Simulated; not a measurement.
# Dielectric response of BaO (110) films, part 4 of 7

Wanted: ε of rocksalt BaO (110) by finite fields on slabs, and the band edges against the vacuum where run.

Plane-wave DFT, PBE, built-in PAW (the session's first sound run).

So far, gap on the k-mesh (eV): step 2 (relaxation, 10 atoms, units 5) 1.38; step 13 (single point, 12 atoms, units 6, field -0.05 V/Å) 1.44; step 15 (relaxing the film, 16 atoms, units 8) 1.60; step 16 (the relaxed film, single point, 16 atoms, units 8) 1.60; step 17 (single point, 16 atoms, units 8, field 0.05 V/Å) 1.37.

### Step 18. Single point, 16 atoms, units 8, field -0.05 V/Å

input.yaml

```yaml
crystal:
  lattice:
    - [3.91737157, 0.0, 0.0]
    - [0.0, 5.54, 0.0]
    - [0.0, 0.0, 31.7108004872]
  atoms:
    - { symbol: Ba, position: [0.5, 0.5, 0.2813791891] }
    - { symbol: O, position: [0.5, 0.0, 0.291327798] }
    - { symbol: Ba, position: [0.0, 0.0, 0.3403810792] }
    - { symbol: O, position: [0.0, 0.5, 0.3315205689] }
    - { symbol: Ba, position: [0.5, 0.5, 0.4064119671] }
    - { symbol: O, position: [0.5, 0.0, 0.4136276731] }
    - { symbol: Ba, position: [0.0, 0.0, 0.4680991746] }
    - { symbol: O, position: [0.0, 0.5, 0.4612832653] }
    - { symbol: Ba, position: [0.5, 0.5, 0.5319006626] }
    - { symbol: O, position: [0.5, 0.0, 0.5387164889] }
    - { symbol: Ba, position: [0.0, 0.0, 0.5935878643] }
    - { symbol: O, position: [0.0, 0.5, 0.5863721846] }
    - { symbol: Ba, position: [0.5, 0.5, 0.6596191582] }
    - { symbol: O, position: [0.5, 0.0, 0.6684794565] }
    - { symbol: Ba, position: [0.0, 0.0, 0.7186209609] }
    - { symbol: O, position: [0.0, 0.5, 0.7086725085] }
kpoints:
  mp_grid: { grid: [8, 6, 1] }
hamiltonian:
  xc: pbe
scf:
  occupations: { method: fixed }
  convergence: { dr2_threshold: 1.0e-10 }
efield:
  axis: 3
  dipole_correction: true
  ramp_position: 0.97
  ramp_width: 0.06
  amplitude: -0.05
output:
  write_potential: true
  write_density: true
  volumetric_format: npy
```

Started as:

```console
> dft run input.yaml --threads 16 --pin off --max-ram 32768MiB --backend cpu --events-out ev --progress --plain --runs-dir out
```

Numbers of over 12 decimals in the logs are rounded to 6 here.

The log of the run:

```text
[...]
Crystal: 16 atoms, lattice volume = 688.195 Å³
Basis set: ecut = 420 eV, 13507 PW (Γ)
Bands: 80, of which v1, the nominal top of the filled ones, is band 64 counted from 1 (63 counted from 0)
Symmetry: 4 space group operations
k-points: 20 of 48
[...]
k-point 0: bands = [... 60 lower, 2.6054, 2.6484, 2.7396, 2.8015, 4.3949, 4.7010, 5.5407, 5.6274, ... 12 higher]
  k-point 1: bands = [... 60 lower, 2.4410, 2.5845, 2.5893, 2.7184, 4.5215, 4.8278, 5.6245, 5.7597, ... 12 higher]
  k-point 2: bands = [... 60 lower, 2.1678, 2.2962, 2.5434, 2.6769, 4.8443, 5.1429, 5.8615, 6.0993, ... 12 higher]
  k-point 19: bands = [... 60 lower, 2.6474, 2.7735, 2.7958, 2.9395, 6.3789, 6.6007, 6.9245, 7.0916, ... 12 higher]
[key lines of the parts left out:]
SCF converged after 16 iterations
Free energy (F): -52154.603136 eV
Fermi energy:    3.021250 eV
Dipole field:    D = -0.020660 V/Å  (p = -0.078576 e·Å, saw-weighted, corrected)
```

Elapsed: 23 s, on 16 threads of Arm Neoverse V1, shared host; peak memory 4.1 GiB.

The dipole is -0.0786 e·Å, and the gap on the mesh 1.374 eV.

### Step 19. Response with the atoms held, 16 atoms, units 8

This step: plane-wave DFT, PBE, built-in PAW; response to a field along the normal, atoms held.

Local field over the applied field, running mean. From the potentials at -0.05 and 0.05 V/Å; running mean over 1.959 Å, taken twice. Table of local field over applied field by z:

z (Å), local field over applied field and a bar from the least value:
```
        4      0.997 ##############################
        5      0.983 ##############################
        6      0.926 ###########################
        7      0.748 #####################
        8      0.449 ###########
        9      0.207 ##
       10      0.159 
       11      0.247 ###
       12      0.296 #####
       13      0.240 ###
       14      0.202 ##
       15      0.250 ###
       16      0.281 #####
       17      0.233 ###
       18      0.203 ##
       19      0.260 ####
       20      0.295 #####
       21      0.218 ##
       22      0.152 
       23      0.259 ####
       24      0.540 ##############
       25      0.815 ########################
       26      0.951 ############################
       27      0.989 ##############################
```

The induced dipole is that of a conductor 13.10 Å thick.

### Step 20. Relaxing in the field, 16 atoms, units 8, field 0.05 V/Å

This step: plane-wave DFT, PBE, built-in PAW.

The same pair of relaxations in the field for this thickness.

input.yaml: that of step 18 with these lines changed.

```diff
@@ -34,3 +34,6 @@
   ramp_width: 0.06
-  amplitude: -0.05
+  amplitude: 0.05
+relax:
+  f_tol: 0.0006
+  max_steps: 70
 output:
```

The log of the run:

```text
[...]
Crystal: 16 atoms, lattice volume = 688.195 Å³
Basis set: ecut = 420 eV, 13507 PW (Γ), exchange–correlation on 54×80×432 points (8 copies of the dense FFT grid, shifted against one another)
Bands: 80, of which v1, the nominal top of the filled ones, is band 64 counted from 1 (63 counted from 0)
Symmetry: 4 space group operations
k-points: 20 of 48
[...]
- { symbol: O, position: [0.0, 0.5, 0.461218] }
    - { symbol: Ba, position: [0.500000, 0.5, 0.531964] }
    - { symbol: O, position: [0.500000, 0.0, 0.538666] }
    - { symbol: Ba, position: [0.0, 0.0, 0.593667] }
    - { symbol: O, position: [0.0, 0.5, 0.586315] }
    - { symbol: Ba, position: [0.500000, 0.5, 0.659688] }
    - { symbol: O, position: [0.500000, 0.0, 0.668475] }
    - { symbol: Ba, position: [0.0, 0.0, 0.718719] }
    - { symbol: O, position: [0.0, 0.5, 0.708635] }
[key lines of the parts left out:]
SCF converged after 7 iterations
Free energy (F): -52154.603410 eV
Fermi energy:    2.968013 eV
Dipole field:    D = 0.025120 V/Å  (p = 0.095536 e·Å, saw-weighted, corrected)
```

Elapsed: 75 s, on 16 threads; peak memory 4.2 GiB; 19 min of CPU time.

Hardly anything moved in the relaxation; the energy changed by under 0.2 meV an atom.

The relaxation took 7 steps and lowered the energy by 4.2e-4 eV; the largest force on the free atoms ends at 3.9e-4 eV/Å.

The dipole is 0.0955 e·Å, and the gap on the mesh 1.495 eV.

### Step 21. Field on, atoms free, 16 atoms, units 8, field -0.05 V/Å

The opposite sign, again from the field-free geometry; the difference of the two cancels what relaxes without a field.

input.yaml: that of step 20 with these lines changed.

```diff
@@ -34,3 +34,3 @@
   ramp_width: 0.06
-  amplitude: 0.05
+  amplitude: -0.05
 relax:
```

The log of the run:

```text
[...]
Crystal: 16 atoms, lattice volume = 688.195 Å³
Basis set: ecut = 420 eV, 13507 PW (Γ), exchange–correlation on 54×80×432 points (8 copies of the dense FFT grid, shifted against one another)
Bands: 80, of which v1, the nominal top of the filled ones, is band 64 counted from 1 (63 counted from 0)
Symmetry: 4 space group operations
k-points: 20 of 48
[...]
- { symbol: O, position: [0.0, 0.5, 0.461330] }
    - { symbol: Ba, position: [0.500000, 0.5, 0.531855] }
    - { symbol: O, position: [0.500000, 0.0, 0.538777] }
    - { symbol: Ba, position: [0.0, 0.0, 0.593530] }
    - { symbol: O, position: [0.0, 0.5, 0.586461] }
    - { symbol: Ba, position: [0.500000, 0.5, 0.659610] }
    - { symbol: O, position: [0.500000, 0.0, 0.668529] }
    - { symbol: Ba, position: [0.0, 0.0, 0.718581] }
    - { symbol: O, position: [0.0, 0.5, 0.708772] }
[key lines of the parts left out:]
SCF converged after 7 iterations
Free energy (F): -52154.603410 eV
Fermi energy:    2.968356 eV
Dipole field:    D = -0.025101 V/Å  (p = -0.095464 e·Å, saw-weighted, corrected)
```

Run time: 88 s. Hardware: 16 threads; peak memory 4.2 GiB.

No atom moved by 0.005 Å in the relaxation.

The relaxation took 9 steps and lowered the energy by 4.2e-4 eV; the largest force on the free atoms ends at 1.5e-4 eV/Å.

The dipole is -0.0955 e·Å, and the gap on the mesh 1.494 eV.

### Step 22. Response with the atoms relaxed, 16 atoms, units 8

This step: plane-wave DFT, PBE, built-in PAW; response to a field along the normal, atoms relaxed.

Local field over the applied field, running mean. From the potentials at -0.05 and 0.05 V/Å; running mean over 1.959 Å, taken twice. The local field over applied field by z:

z (Å), local field over applied field and a bar from the least value:
```
        4      0.997 ##############################
        5      0.986 ##############################
        6      0.950 #############################
        7      0.770 #######################
        8      0.337 ###########
        9     -0.010 #
       10      0.001 #
       11      0.133 #####
       12      0.126 #####
       13      0.014 ##
       14     -0.016 #
       15      0.056 ###
       16      0.111 ####
       17      0.062 ###
       18     -0.030 
       19      0.019 ##
       20      0.159 ######
       21      0.126 #####
       22     -0.041 
       23      0.027 ##
       24      0.484 ###############
       25      0.864 ##########################
       26      0.963 #############################
       27      0.991 ##############################
```

The induced dipole is that of a conductor 15.93 Å thick.

### Step 23. Relaxing the film, 18 atoms, units 9

This step: plane-wave DFT, PBE, built-in PAW.

System of this step: BaO (110), 9 units. The cell holds 18 atoms: 9 Ba and 9 O. Cell: a = 3.917 Å, b = 5.540 Å, c = 33.669 Å, α = 90.0°, β = 90.0°, γ = 90.0°. It derives from BaO (rocksalt BaO). Vacuum lies along c.

The next thickness, treated alike, so that differences show the interior and the faces cancel.

input.yaml

```yaml
crystal:
  lattice:
    - [3.91737157, 0.0, 0.0]
    - [0.0, 5.54, 0.0]
    - [0.0, 0.0, 33.6694862711]
  atoms:
    - { symbol: Ba, position: [0.5, 0.5, 0.2673043458] }
    - { symbol: O, position: [0.5, 0.0, 0.2673043458] }
    - { symbol: Ba, position: [0.0, 0.0, 0.3254782593] }
    - { symbol: O, position: [0.0, 0.5, 0.3254782593] }
    - { symbol: Ba, position: [0.5, 0.5, 0.3836521729] }
    - { symbol: O, position: [0.5, 0.0, 0.3836521729] }
    - { symbol: Ba, position: [0.0, 0.0, 0.4418260864] }
    - { symbol: O, position: [0.0, 0.5, 0.4418260864] }
    - { symbol: Ba, position: [0.5, 0.5, 0.5] }
    - { symbol: O, position: [0.5, 0.0, 0.5] }
    - { symbol: Ba, position: [0.0, 0.0, 0.5581739136] }
    - { symbol: O, position: [0.0, 0.5, 0.5581739136] }
    - { symbol: Ba, position: [0.5, 0.5, 0.6163478271] }
    - { symbol: O, position: [0.5, 0.0, 0.6163478271] }
    - { symbol: Ba, position: [0.0, 0.0, 0.6745217407] }
    - { symbol: O, position: [0.0, 0.5, 0.6745217407] }
    - { symbol: Ba, position: [0.5, 0.5, 0.7326956542] }
    - { symbol: O, position: [0.5, 0.0, 0.7326956542] }
kpoints:
  mp_grid: { grid: [8, 6, 1] }
hamiltonian:
  xc: pbe
scf:
  occupations: { method: fixed }
  convergence: { dr2_threshold: 1.0e-09 }
efield:
  axis: 3
  dipole_correction: true
  ramp_position: 0.97
  ramp_width: 0.06
relax:
  f_tol: 0.003
  max_steps: 100
output:
  write_potential: true
  write_density: true
  volumetric_format: npy
```

The log of the run:

```text
[...]
Crystal: 18 atoms, lattice volume = 730.703 Å³
Basis set: ecut = 420 eV, 14319 PW (Γ), exchange–correlation on 54×80×480 points (8 copies of the dense FFT grid, shifted against one another)
Bands: 90, of which v1, the nominal top of the filled ones, is band 72 counted from 1 (71 counted from 0)
Symmetry: 4 space group operations
k-points: 20 of 48
[...]
- { symbol: O, position: [-1.4655124162868302e-18, 0.5, 0.561246] }
    - { symbol: Ba, position: [0.500000, 0.5, 0.616928] }
    - { symbol: O, position: [0.500000, 0, 0.613254] }
    - { symbol: Ba, position: [-2.2555390860913637e-18, 0, 0.679249] }
    - { symbol: O, position: [-5.335893600583982e-18, 0.5, 0.685705] }
    - { symbol: Ba, position: [0.500000, 0.5, 0.734076] }
    - { symbol: O, position: [0.500000, 0, 0.726149] }
[key lines of the parts left out:]
SCF converged after 8 iterations
Free energy (F): -58674.005121 eV
Fermi energy:    3.363102 eV
Dipole field:    D = 0.000000 V/Å  (p = 0.000000 e·Å, saw-weighted, corrected)
Work function:   Φ+ = 2.6554 eV   Φ− = 2.6554 eV
```

The job ended after 1.7 min (16 threads; peak memory 4.9 GiB).

Step by step:

```tsv
step	energy less that of the first step (eV)	largest force component (eV/Å)
1	0.0000	1.0507
2	-0.5549	0.7689
3	-0.7078	0.3111
4	-0.7280	0.2005
5	-0.7392	0.0310
6	-0.7399	0.0111
7	-0.7399	0.0018
```

The run keeps the 4 symmetry operations that it works with, so distortions that break them were not tested.

The atoms that moved most (Å):

```tsv
atom	dx	dy	dz	length
O16	0.000	0.000	0.377	0.377
O4	0.000	0.000	-0.377	0.377
O2	0.000	0.000	0.220	0.220
O18	0.000	0.000	-0.220	0.220
Ba15	0.000	0.000	0.159	0.159
Ba3	0.000	0.000	-0.159	0.159
O14	0.000	0.000	-0.104	0.104
O6	0.000	0.000	0.104	0.104
```

The relaxation took 7 steps and lowered the energy by 0.74 eV; the largest force on the free atoms ends at 0.0018 eV/Å.

The gap is 1.55 eV, with the valence edge 2.66 eV and the conduction edge 1.11 eV under the upper vacuum level.

### Step 24. The relaxed film, single point, 18 atoms, units 9

The next thickness, treated alike, so that differences show the interior and the faces cancel.

input.yaml

```yaml
crystal:
  lattice:
    - [3.91737157, 0.0, 0.0]
    - [0.0, 5.54, 0.0]
    - [0.0, 0.0, 33.6694862711]
  atoms:
    - { symbol: Ba, position: [0.5, 0.5, 0.2659241862] }
    - { symbol: O, position: [0.5, 0.0, 0.2738509237] }
    - { symbol: Ba, position: [0.0, 0.0, 0.3207507977] }
    - { symbol: O, position: [0.0, 0.5, 0.3142945681] }
    - { symbol: Ba, position: [0.5, 0.5, 0.3830720649] }
    - { symbol: O, position: [0.5, 0.0, 0.3867459849] }
    - { symbol: Ba, position: [0.0, 0.0, 0.4407886514] }
    - { symbol: O, position: [0.0, 0.5, 0.4387544618] }
    - { symbol: Ba, position: [0.5, 0.5, 0.4999999997] }
    - { symbol: O, position: [0.5, 0.0, 0.499999999] }
    - { symbol: Ba, position: [0.0, 0.0, 0.5592113459] }
    - { symbol: O, position: [0.0, 0.5, 0.561245534] }
    - { symbol: Ba, position: [0.5, 0.5, 0.6169279344] }
    - { symbol: O, position: [0.5, 0.0, 0.613254014] }
    - { symbol: Ba, position: [0.0, 0.0, 0.6792492066] }
    - { symbol: O, position: [0.0, 0.5, 0.6857054329] }
    - { symbol: Ba, position: [0.5, 0.5, 0.7340758156] }
    - { symbol: O, position: [0.5, 0.0, 0.7261490793] }
kpoints:
  mp_grid: { grid: [8, 6, 1] }
hamiltonian:
  xc: pbe
scf:
  occupations: { method: fixed }
  convergence: { dr2_threshold: 1.0e-09 }
efield:
  axis: 3
  dipole_correction: true
  ramp_position: 0.97
  ramp_width: 0.06
output:
  eigenvalues: true
  write_potential: true
  write_density: true
  volumetric_format: npy
```

The log of the run:

```text
[...]
Crystal: 18 atoms, lattice volume = 730.703 Å³
Basis set: ecut = 420 eV, 14319 PW (Γ)
Bands: 90, of which v1, the nominal top of the filled ones, is band 72 counted from 1 (71 counted from 0)
Symmetry: 4 space group operations
k-points: 20 of 48
[...]
k-point 0: bands = [... 68 lower, 3.0868, 3.1179, 3.1199, 3.1607, 4.9134, 4.9379, 5.3458, 6.0300, ... 14 higher]
  k-point 1: bands = [... 68 lower, 2.8956, 2.9486, 3.0638, 3.1382, 5.0374, 5.0610, 5.4344, 6.0919, ... 14 higher]
  k-point 2: bands = [... 68 lower, 2.6249, 2.8408, 3.0186, 3.0941, 5.3453, 5.3684, 5.6639, 6.2338, ... 14 higher]
  k-point 19: bands = [... 68 lower, 3.0639, 3.1556, 3.2253, 3.2691, 6.7942, 6.7952, 7.2620, 7.3103, ... 14 higher]
[key lines of the parts left out:]
SCF converged after 12 iterations
Free energy (F): -58674.005264 eV
Fermi energy:    3.363126 eV
Dipole field:    D = 0.000000 V/Å  (p = 0.000000 e·Å, saw-weighted, corrected)
Work function:   Φ+ = 2.6554 eV   Φ− = 2.6554 eV
```

Elapsed: 25 s, on 16 threads; peak memory 4.9 GiB; 6.3 min of CPU time.

The gap is 1.55 eV, with the valence edge 2.66 eV and the conduction edge 1.11 eV under the upper vacuum level.

### Step 25. Atoms held, 18 atoms, units 9, field 0.05 V/Å

input.yaml: that of step 24 with these lines changed.

```diff
@@ -30,3 +30,3 @@
   occupations: { method: fixed }
-  convergence: { dr2_threshold: 1.0e-09 }
+  convergence: { dr2_threshold: 1.0e-10 }
 efield:
@@ -36,4 +36,4 @@
   ramp_width: 0.06
+  amplitude: 0.05
 output:
-  eigenvalues: true
   write_potential: true
```

The log of the run:

```text
[...]
Crystal: 18 atoms, lattice volume = 730.703 Å³
Basis set: ecut = 420 eV, 14319 PW (Γ)
Bands: 90, of which v1, the nominal top of the filled ones, is band 72 counted from 1 (71 counted from 0)
Symmetry: 4 space group operations
k-points: 20 of 48
[...]
k-point 0: bands = [... 68 lower, 3.0376, 3.0461, 3.2045, 3.2048, 4.7631, 5.0806, 5.3455, 5.9888, ... 14 higher]
  k-point 1: bands = [... 68 lower, 2.8698, 3.0006, 3.0231, 3.1822, 4.8871, 5.2029, 5.4348, 6.0880, ... 14 higher]
  k-point 2: bands = [... 68 lower, 2.6255, 2.8541, 2.9781, 3.1379, 5.2004, 5.5025, 5.6671, 6.2314, ... 14 higher]
  k-point 19: bands = [... 68 lower, 3.0284, 3.1649, 3.1943, 3.3310, 6.6747, 6.9137, 7.2022, 7.3465, ... 14 higher]
[key lines of the parts left out:]
SCF converged after 16 iterations
Free energy (F): -58674.007457 eV
Fermi energy:    3.424634 eV
Dipole field:    D = 0.021719 V/Å  (p = 0.087704 e·Å, saw-weighted, corrected)
```

It took 28 s on 16 threads; peak memory 4.9 GiB; 7.2 min of CPU time.

The dipole is 0.0877 e·Å, and the gap on the mesh 1.339 eV.

### Step 26. Single point, 18 atoms, units 9, field -0.05 V/Å

input.yaml: that of step 25 with these lines changed.

```diff
@@ -36,3 +36,3 @@
   ramp_width: 0.06
-  amplitude: 0.05
+  amplitude: -0.05
 output:
```

The log of the run:

```text
[...]
Crystal: 18 atoms, lattice volume = 730.703 Å³
Basis set: ecut = 420 eV, 14319 PW (Γ)
Bands: 90, of which v1, the nominal top of the filled ones, is band 72 counted from 1 (71 counted from 0)
Symmetry: 4 space group operations
k-points: 20 of 48
[...]
k-point 0: bands = [... 68 lower, 3.0376, 3.0461, 3.2045, 3.2048, 4.7631, 5.0806, 5.3455, 5.9888, ... 14 higher]
  k-point 1: bands = [... 68 lower, 2.8698, 3.0007, 3.0232, 3.1822, 4.8871, 5.2029, 5.4348, 6.0880, ... 14 higher]
  k-point 2: bands = [... 68 lower, 2.6255, 2.8541, 2.9781, 3.1379, 5.2004, 5.5025, 5.6671, 6.2314, ... 14 higher]
  k-point 19: bands = [... 68 lower, 3.0284, 3.1649, 3.1943, 3.3310, 6.6747, 6.9137, 7.2022, 7.3465, ... 14 higher]
[key lines of the parts left out:]
SCF converged after 16 iterations
Free energy (F): -58674.007457 eV
Fermi energy:    3.424636 eV
Dipole field:    D = -0.021719 V/Å  (p = -0.087703 e·Å, saw-weighted, corrected)
```

Elapsed: 27 s, on 16 threads; peak memory 4.9 GiB; 7 min of CPU time.

The dipole is -0.0877 e·Å, and the gap on the mesh 1.339 eV.

### Step 27. Response with the atoms held, 18 atoms, units 9

This step: plane-wave DFT, PBE, built-in PAW; response to a field along the normal, atoms held.

Local field over the applied field, running mean. From the potentials at -0.05 and 0.05 V/Å; running mean over 1.959 Å, taken twice. Local field over applied field against z:

```tsv
z (Å)	local field over applied field
5	0.983
6	0.927
7	0.751
8	0.453
9	0.211
10	0.159
11	0.236
12	0.284
13	0.246
14	0.215
15	0.231
16	0.247
17	0.249
18	0.244
19	0.223
20	0.219
21	0.262
22	0.279
23	0.208
24	0.154
25	0.272
26	0.557
27	0.827
28	0.954
29	0.990
```

The induced dipole is that of a conductor 14.63 Å thick.

[end of part 4 of 7]

[Logs are printed without paths, hosts, clocks, repeated set-up lines and the standing remarks that a program may print on its own settings, such as how far it seeks lower states.]

[Hosts, paths, dates, database ids (printed as entryN), source tags and the programs' standing remarks are cut or masked in the printed files.]

[Maps of the electrostatic potential energy from the program leave out the sawtooth potential of an applied field or a dipole correction, so their vacuum need not be flat; planar profiles and work functions include it.]
